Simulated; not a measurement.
# Dielectric response of AlAs (110) films, part 4 of 5

Wanted: ε of zincblende AlAs (110) by finite fields on slabs, and the band edges against the vacuum where run.

Plane-wave DFT, PBE, built-in PAW (set soft_1); PAW set soft_1 (the session's first sound run).

So far, gap on the k-mesh (eV): step 2 (relaxation, 10 atoms, units 5) 0.727; step 11 (the relaxed film, single point, 16 atoms, units 8) 0.934; step 12 (single point, 16 atoms, units 8, field 0.1 V/Å) 0.869; step 13 (atoms held, 16 atoms, units 8, field -0.1 V/Å) 0.869; step 15 (relaxation, 24 atoms, units 12) 0.925.

## 17. Single point on the relaxed film, 24 atoms, units 12

The next thickness, treated alike, so that differences show the interior and the faces cancel.

Input file input.yaml:

```yaml
crystal:
  lattice:
    - [4.00222438, 0.0, 0.0]
    - [0.0, 5.66, 0.0]
    - [0.0, 0.0, 40.0122340983]
  atoms:
    - { symbol: Al, position: [0.5, 0.5670238344, 0.2318485514] }
    - { symbol: As, position: [0.0, 0.7739042078, 0.2134539434] }
    - { symbol: Al, position: [0.0, -0.0156941304, 0.2679257444] }
    - { symbol: As, position: [0.5, 0.2389997764, 0.2712913985] }
    - { symbol: Al, position: [0.5, 0.490274686, 0.322279038] }
    - { symbol: As, position: [0.0, 0.7456544132, 0.3206697807] }
    - { symbol: Al, position: [0.0, -0.0105443842, 0.3720689189] }
    - { symbol: As, position: [0.5, 0.2424869443, 0.3729594036] }
    - { symbol: Al, position: [0.5, 0.490705373, 0.4237762774] }
    - { symbol: As, position: [0.0, 0.7435467249, 0.4232948465] }
    - { symbol: Al, position: [0.0, -0.009606058, 0.4743311663] }
    - { symbol: As, position: [0.5, 0.243248271, 0.4746769678] }
    - { symbol: Al, position: [0.5, 0.4903939519, 0.5256688338] }
    - { symbol: As, position: [0.0, 0.7432482811, 0.5253230248] }
    - { symbol: Al, position: [0.0, -0.0092945967, 0.5762237232] }
    - { symbol: As, position: [0.5, 0.243546756, 0.5767051477] }
    - { symbol: Al, position: [0.5, 0.4894556648, 0.627931083] }
    - { symbol: As, position: [0.0, 0.7424869943, 0.6270405934] }
    - { symbol: Al, position: [0.0, -0.0097252454, 0.6777209641] }
    - { symbol: As, position: [0.5, 0.2456544818, 0.679330219] }
    - { symbol: Al, position: [0.5, 0.4843059548, 0.7320742599] }
    - { symbol: As, position: [0.0, 0.7389998629, 0.7287086017] }
    - { symbol: Al, position: [0.0, 0.0670239298, 0.7681514522] }
    - { symbol: As, position: [0.5, 0.2739043064, 0.7865460603] }
kpoints:
  mp_grid: { grid: [8, 6, 1] }
hamiltonian:
  xc: pbe
  pseudopotentials: { kind: paw, paw: { folder: soft_1 } }
scf:
  occupations: { method: fixed }
  convergence: { dr2_threshold: 1.0e-09 }
efield:
  axis: 3
  dipole_correction: true
  ramp_position: 0.97
  ramp_width: 0.06
output:
  eigenvalues: true
  dos: { projected: true, e_range: [-7, 7] }
  write_potential: true
  write_density: true
  volumetric_format: npy
checkpoint:
  write: end12.run
  compress: false
  write_wavefunctions: false
```

Command:

```
dft run input.yaml --threads 4 --pin off --max-ram 8192MiB --backend cpu --events-out ev --progress --plain --runs-dir out
```

Numbers of over 12 decimals in the logs are rounded to 6 here.

The log of the run:

```text
[...]
Crystal: 24 atoms, lattice volume = 906.381 Å³
Basis set: ecut = 420 eV, 17815 PW (Γ)
Bands: 132, of which v1, the nominal top of the filled ones, is band 108 counted from 1 (107 counted from 0)
Symmetry: 2 space group operations
k-points: 20 of 48 (time reversal used)
[...]
k-point 0: bands = [... 104 lower, 1.5018, 1.5137, 1.6043, 1.6374, 3.1008, 3.3222, 3.4747, 3.5714, ... 20 higher]
  k-point 1: bands = [... 104 lower, 1.3548, 1.3576, 1.4065, 1.4127, 3.2322, 3.4473, 3.7242, 3.9283, ... 20 higher]
  k-point 2: bands = [... 104 lower, 1.0084, 1.0127, 1.1214, 1.1539, 3.5448, 3.6820, 3.9406, 3.9582, ... 20 higher]
  k-point 19: bands = [... 104 lower, 0.7138, 0.7138, 1.0197, 1.0197, 3.3714, 3.3714, 4.0223, 4.0223, ... 20 higher]
[key lines of the parts left out:]
SCF converged after 14 iterations
Free energy (F): -64733.406944 eV
Fermi energy:    1.637395 eV
Dipole field:    D = 0.000001 V/Å  (p = 0.000003 e·Å, saw-weighted, corrected)
Work function:   Φ+ = 5.2139 eV   Φ− = 5.2139 eV
```

Wall time 62 s (4 threads of AMD EPYC 9R14 (Zen 4), shared host); peak memory 4 GiB.

Running mean over 2.001 Å of the planar mean; the ramp of the sawtooth is left out. Table of electron's electrostatic potential energy less the highest filled level by z:

```
z (Å)  electron's electrostatic potential energy less the highest filled level (eV)
    4                                                                          5.21
    5                                                                          5.21
    6                                                                          5.15
    7                                                                          4.32
    8                                                                          1.75
    9                                                                        -0.547
   10                                                                         -1.55
   11                                                                         -1.38
   12                                                                        -0.920
   13                                                                        -0.996
   14                                                                         -1.03
   15                                                                         -1.05
   16                                                                         -1.01
   17                                                                         -1.05
   18                                                                         -1.03
   19                                                                         -1.05
   20                                                                         -1.02
   21                                                                         -1.05
   22                                                                         -1.03
   23                                                                         -1.05
   24                                                                         -1.01
   25                                                                         -1.05
   26                                                                         -1.03
   27                                                                        -0.996
   28                                                                        -0.918
   29                                                                         -1.36
   30                                                                         -1.55
   31                                                                        -0.567
   32                                                                          1.71
   33                                                                          4.29
   34                                                                          5.15
   35                                                                          5.21
   36                                                                          5.21
```

The gap is 0.93 eV, with the valence edge 5.21 eV and the conduction edge 4.29 eV under the upper vacuum level.

## 18. Atoms held, 24 atoms, units 12, field 0.1 V/Å

Edit input.yaml of step 17 so:

```diff
@@ -37,3 +37,3 @@
   occupations: { method: fixed }
-  convergence: { dr2_threshold: 1.0e-09 }
+  convergence: { dr2_threshold: 1.0e-10 }
 efield:
@@ -43,5 +43,4 @@
   ramp_width: 0.06
+  amplitude: 0.1
 output:
-  eigenvalues: true
-  dos: { projected: true, e_range: [-7, 7] }
   write_potential: true
@@ -49,5 +48 @@
   volumetric_format: npy
-checkpoint:
-  write: end12.run
-  compress: false
-  write_wavefunctions: false
```

The log of the run:

```text
[...]
Crystal: 24 atoms, lattice volume = 906.381 Å³
Basis set: ecut = 420 eV, 17815 PW (Γ)
Bands: 132, of which v1, the nominal top of the filled ones, is band 108 counted from 1 (107 counted from 0)
Symmetry: 2 space group operations
k-points: 20 of 48 (time reversal used)
[...]
k-point 0: bands = [... 104 lower, 1.5024, 1.5145, 1.5854, 1.6843, 3.0823, 3.3210, 3.4513, 3.5905, ... 20 higher]
  k-point 1: bands = [... 104 lower, 1.3342, 1.3867, 1.3900, 1.4814, 3.2114, 3.4546, 3.7178, 3.8640, ... 20 higher]
  k-point 2: bands = [... 104 lower, 1.0100, 1.0588, 1.1026, 1.2233, 3.5058, 3.7118, 3.9126, 3.9421, ... 20 higher]
  k-point 19: bands = [... 104 lower, 0.6913, 0.7645, 0.9257, 1.1159, 3.2820, 3.4552, 4.0055, 4.0356, ... 20 higher]
[key lines of the parts left out:]
SCF converged after 15 iterations
Free energy (F): -64733.421184 eV
Fermi energy:    1.684303 eV
Dipole field:    D = 0.056859 V/Å  (p = 0.284805 e·Å, saw-weighted, corrected)
```

The job ended after 60 s (4 threads; peak memory 3.9 GiB).

The dipole is 0.285 e·Å, and the gap on the mesh 0.782 eV.

## 19. Single point, 24 atoms, units 12, field -0.1 V/Å

Edit input.yaml of step 18 so:

```diff
@@ -43,3 +43,3 @@
   ramp_width: 0.06
-  amplitude: 0.1
+  amplitude: -0.1
 output:
```

The log of the run:

```text
[...]
Crystal: 24 atoms, lattice volume = 906.381 Å³
Basis set: ecut = 420 eV, 17815 PW (Γ)
Bands: 132, of which v1, the nominal top of the filled ones, is band 108 counted from 1 (107 counted from 0)
Symmetry: 2 space group operations
k-points: 20 of 48 (time reversal used)
[...]
k-point 0: bands = [... 104 lower, 1.5024, 1.5145, 1.5854, 1.6843, 3.0823, 3.3210, 3.4513, 3.5905, ... 20 higher]
  k-point 1: bands = [... 104 lower, 1.3342, 1.3867, 1.3900, 1.4814, 3.2114, 3.4546, 3.7178, 3.8640, ... 20 higher]
  k-point 2: bands = [... 104 lower, 1.0100, 1.0588, 1.1026, 1.2233, 3.5058, 3.7118, 3.9126, 3.9421, ... 20 higher]
  k-point 19: bands = [... 104 lower, 0.6913, 0.7645, 0.9257, 1.1159, 3.2820, 3.4552, 4.0054, 4.0356, ... 20 higher]
[key lines of the parts left out:]
SCF converged after 15 iterations
Free energy (F): -64733.421184 eV
Fermi energy:    1.684308 eV
Dipole field:    D = -0.056859 V/Å  (p = -0.284808 e·Å, saw-weighted, corrected)
```

The job ended after 60 s (4 threads; peak memory 3.9 GiB).

The dipole is -0.285 e·Å, and the gap on the mesh 0.782 eV.

## 20. Response with the atoms held, 24 atoms, units 12

This step: plane-wave DFT, PBE, built-in PAW (set soft_1); response to a field along the normal, atoms held; PAW set soft_1.

Local field over the applied field, running mean. From the potentials at -0.1 and 0.1 V/Å; running mean over 2.001 Å, taken twice. Local field over applied field against z:

| z (Å) | local field over applied field |
| --- | --- |
| 4 | 0.998 |
| 5 | 0.984 |
| 6 | 0.907 |
| 7 | 0.686 |
| 8 | 0.368 |
| 9 | 0.141 |
| 10 | 0.0820 |
| 11 | 0.0949 |
| 12 | 0.0986 |
| 13 | 0.0970 |
| 14 | 0.101 |
| 15 | 0.104 |
| 16 | 0.104 |
| 17 | 0.104 |
| 18 | 0.105 |
| 19 | 0.105 |
| 20 | 0.104 |
| 21 | 0.105 |
| 22 | 0.105 |
| 23 | 0.104 |
| 24 | 0.104 |
| 25 | 0.104 |
| 26 | 0.101 |
| 27 | 0.0970 |
| 28 | 0.0986 |
| 29 | 0.0950 |
| 30 | 0.0820 |
| 31 | 0.139 |
| 32 | 0.364 |
| 33 | 0.682 |
| 34 | 0.906 |
| 35 | 0.984 |

The induced dipole is that of a conductor 22.75 Å thick.

## 21. Field on, atoms free, 24 atoms, units 12, field 0.05 V/Å

This step: plane-wave DFT, PBE, built-in PAW (set soft_1); PAW set soft_1.

The same pair of relaxations in the field for this thickness.

Edit input.yaml of step 19 so:

```diff
@@ -43,3 +43,6 @@
   ramp_width: 0.06
-  amplitude: -0.1
+  amplitude: 0.05
+relax:
+  f_tol: 0.0006
+  max_steps: 70
 output:
```

The log of the run:

```text
[...]
Crystal: 24 atoms, lattice volume = 906.381 Å³
Basis set: ecut = 420 eV, 17815 PW (Γ), exchange–correlation on 54×80×540 points (8 copies of the dense FFT grid, shifted against one another)
Bands: 132, of which v1, the nominal top of the filled ones, is band 108 counted from 1 (107 counted from 0)
Symmetry: 2 space group operations
k-points: 20 of 48 (time reversal used)
[...]
- { symbol: Al, position: [0.5, 0.489451, 0.627939] }
    - { symbol: As, position: [0.0, 0.742487, 0.627034] }
    - { symbol: Al, position: [0.0, -0.00968381, 0.677739] }
    - { symbol: As, position: [0.5, 0.245694, 0.679313] }
    - { symbol: Al, position: [0.5, 0.484341, 0.732087] }
    - { symbol: As, position: [0.0, 0.739062, 0.728703] }
    - { symbol: Al, position: [0.0, 0.067100, 0.768173] }
    - { symbol: As, position: [0.5, 0.274029, 0.786540] }
[key lines of the parts left out:]
SCF converged after 8 iterations
Free energy (F): -64733.410281 eV
Fermi energy:    1.649426 eV
Dipole field:    D = 0.028964 V/Å  (p = 0.145080 e·Å, saw-weighted, corrected)
```

Wall time 1.9 min (4 threads); peak memory 3.1 GiB.

No atom moved by 0.005 Å in the relaxation.

The relaxation took 3 steps and lowered the energy by 6.8e-5 eV; the largest force on the free atoms ends at 1.8e-4 eV/Å.

The dipole is 0.145 e·Å, and the gap on the mesh 0.873 eV.

## 22. Relaxing in the field, 24 atoms, units 12, field -0.05 V/Å

The opposite sign, again from the field-free geometry; the difference of the two cancels what relaxes without a field.

Edit input.yaml of step 21 so:

```diff
@@ -43,3 +43,3 @@
   ramp_width: 0.06
-  amplitude: 0.05
+  amplitude: -0.05
 relax:
```

The log of the run:

```text
[...]
Crystal: 24 atoms, lattice volume = 906.381 Å³
Basis set: ecut = 420 eV, 17815 PW (Γ), exchange–correlation on 54×80×540 points (8 copies of the dense FFT grid, shifted against one another)
Bands: 132, of which v1, the nominal top of the filled ones, is band 108 counted from 1 (107 counted from 0)
Symmetry: 2 space group operations
k-points: 20 of 48 (time reversal used)
[...]
- { symbol: Al, position: [0.5, 0.489432, 0.627921] }
    - { symbol: As, position: [0.0, 0.742472, 0.627057] }
    - { symbol: Al, position: [0.0, -0.00973379, 0.677713] }
    - { symbol: As, position: [0.5, 0.245647, 0.679351] }
    - { symbol: Al, position: [0.5, 0.484331, 0.732066] }
    - { symbol: As, position: [0.0, 0.738969, 0.728719] }
    - { symbol: Al, position: [0.0, 0.066977, 0.768132] }
    - { symbol: As, position: [0.5, 0.273790, 0.786556] }
[key lines of the parts left out:]
SCF converged after 8 iterations
Free energy (F): -64733.410281 eV
Fermi energy:    1.649426 eV
Dipole field:    D = -0.028964 V/Å  (p = -0.145080 e·Å, saw-weighted, corrected)
```

Wall time 1.8 min (4 threads); peak memory 3.1 GiB; 7.3 min of CPU time.

No atom moved by 0.005 Å in the relaxation.

The relaxation took 3 steps and lowered the energy by 6.8e-5 eV; the largest force on the free atoms ends at 1.8e-4 eV/Å.

The dipole is -0.145 e·Å, and the gap on the mesh 0.873 eV.

## 23. Response with the atoms relaxed, 24 atoms, units 12

This step: plane-wave DFT, PBE, built-in PAW (set soft_1); response to a field along the normal, atoms relaxed; PAW set soft_1.

This step gave:

```yaml
equivalent_conductor_thickness_p_eps_0ae: 23.18 Å
inner_field_over_outer_field: 0.08627
local_eps_in_the_middle: 11.59
```

Local field over the applied field, running mean. From the potentials at -0.05 and 0.05 V/Å; running mean over 2.001 Å, taken twice. The local field over applied field by z:

```csv
z (Å),local field over applied field
4,0.998
5,0.984
6,0.906
7,0.694
8,0.376
9,0.112
10,0.0371
11,0.0784
12,0.0978
13,0.0846
14,0.0788
15,0.0851
16,0.0877
17,0.0844
18,0.0833
19,0.0856
20,0.0870
21,0.0856
22,0.0833
23,0.0844
24,0.0877
25,0.0851
26,0.0789
27,0.0846
28,0.0977
29,0.0786
30,0.0374
31,0.110
32,0.372
33,0.691
34,0.904
35,0.984
```

The induced dipole is that of a conductor 23.18 Å thick.

## 24. Electronic ε from the series

This step: plane-wave DFT, PBE, built-in PAW (set soft_1); permittivity from the thickness series, atoms held; PAW set soft_1.

Each added layer adds t(1 − 1/ε) to the dipole term, so the slope against thickness gives ε without a choice of where the film ends.

Numbers from this step:

```
slope                : 0.8948
intercept of the fit : 2.231 Å
ε of the interior    : 9.510
```

Equivalent conductor thickness against distance between the outer atoms:

```
distance between the outer atoms (Å)  equivalent conductor thickness (Å)
                                8.63                                9.96
                               14.77                                15.4
                               22.93                                22.8
```

By hand, from the thinnest and the thickest film: slope = (22.751 − 9.955) / (22.931 − 8.631) = 0.895, so ε = 1/(1 − 0.895) = 9.51.

## 25. Static ε from the series

This step: plane-wave DFT, PBE, built-in PAW (set soft_1); permittivity from the thickness series, atoms relaxed; PAW set soft_1.

The same fit for the relaxed films. The nearer its slope lies to 1, the more ε hangs on small errors.

This step gave:

```
slope                : 0.9133
intercept of the fit : 2.235 Å
ε of the interior    : 11.54
```

Equivalent conductor thickness against distance between the outer atoms:

```
distance between the outer atoms (Å)  equivalent conductor thickness (Å)
                                8.63                                10.1
                               22.93                                23.2
```

By hand, from the thinnest and the thickest film: slope = (23.178 − 10.118) / (22.931 − 8.631) = 0.913, so ε = 1/(1 − 0.913) = 11.5. One nm of such a film has the capacitance of 3.9/11.5 = 0.34 nm of SiO₂ (its equivalent oxide thickness).

## 26. The bulk crystal

This step: plane-wave DFT, PBE, built-in PAW (set soft_1); PAW set soft_1.

System of this step: zincblende AlAs. The structure is cubic, space group F-43m (No. 216). Conventional cell: a = 5.660 Å, b = 5.660 Å, c = 5.660 Å, α = 90.00°, β = 90.00°, γ = 90.00°. Al has 4 As at 2.45 Å nearest. Nearest to As lie 4 Al at 2.45 Å. Farther neighbours are not listed.

Band edges are better read in the bulk than in a thin slab, where confinement and surface states shift them. The bulk run gives them against its mean potential.

Input file input.yaml:

```yaml
crystal:
  lattice:
    - [0.0, 2.83, 2.83]
    - [2.83, 0.0, 2.83]
    - [2.83, 2.83, 0.0]
  atoms:
    - { symbol: Al, position: [0.0, 0.0, 0.0] }
    - { symbol: As, position: [0.25, 0.25, 0.25] }
kpoints:
  mp_grid: { grid: [10, 10, 10] }
  band_path: { path: [VBM, CBM], npoints: 1 }
hamiltonian:
  xc: pbe
  pseudopotentials: { kind: paw, paw: { folder: soft_1 } }
scf:
  occupations: { method: fixed }
  convergence: { dr2_threshold: 1.0e-09 }
output:
  eigenvalues: true
checkpoint:
  write: bulk.run
  compress: false
  write_wavefunctions: false
```

The log of the run:

```text
[...]
Crystal: 2 atoms, lattice volume = 45.330 Å³
Basis set: ecut = 420 eV, 893 PW (Γ)
Bands: 13, of which v1, the nominal top of the filled ones, is band 9 counted from 1 (8 counted from 0)
Symmetry: 24 space group operations
[...]
k-points: 47 of 1000 (time reversal used)
[...]
SCF iter   1: F=—  HF=-5394.739833 eV  |F-HF|=—  |Δ(HF+E_count)|=         —  Δρ=3.66e-2  dr2=6.77e-1  ethr=3.10e-3  ⟨swp⟩=4.5  Hψ=3124  notcnv=0  defer=70
[...]
SCF iter   8: F=-5394.611076 eV  HF=-5394.611076 eV  |F-HF|=1.82e-11  |Δ(HF+E_count)|=   1.46e-9  Δρ=1.74e-7  dr2=1.23e-11  ethr=5.56e-12  ⟨swp⟩=4.1  Hψ=2475  notcnv=0
SCF 1 converged in 8 iterations: F = -5394.611076 eV  dr2 = 1.23e-11
[...]
SCF converged after 8 iterations
Free energy (F): -5394.611076 eV
[...]
Internal energy: -5394.611076 eV  (E = F + TS)
E sigma→0 (E₀):  -5394.611076 eV
Fermi energy:    6.113460 eV
[...]
--- Band table (eV; the first three rows and the last of 47) ---
  k-point 0: bands = [... 5 lower, -5.7504, 6.1135, 6.1135, 6.1135, 8.1734, 10.4186, 10.4186, 10.4186]
  k-point 1: bands = [... 5 lower, -5.6522, 5.0834, 6.0066, 6.0066, 8.8103, 10.6098, 10.6098, 10.6219]
  k-point 2: bands = [... 5 lower, -5.3707, 3.4936, 5.7655, 5.7655, 8.8870, 10.9564, 10.9564, 11.8026]
  k-point 46: bands = [... 5 lower, -3.7589, 0.9953, 3.0374, 3.3499, 9.8666, 10.8826, 12.5022, 13.1543]
```

The job ended after 1.3 s (4 threads; peak memory 0.45 GiB; 3.8 s of CPU time).

Numbers from this step:

* gap on the k-mesh: 1.445 eV
* gap along the path: 1.445 eV
* smallest direct gap along the path: 2.060 eV
* gap, the smaller of path and mesh: 1.445 eV

The gap is 1.45 eV.

(Continued in part 5 of 5.)

[Logs are printed without paths, hosts, clocks, repeated set-up lines and the standing remarks that a program may print on its own settings, such as how far it seeks lower states.]

[Hosts, paths, dates, database ids (printed as entryN), source tags and the programs' standing remarks are cut or masked in the printed files.]

[Maps of the electrostatic potential energy from the program leave out the sawtooth potential of an applied field or a dipole correction, so their vacuum need not be flat; planar profiles and work functions include it.]
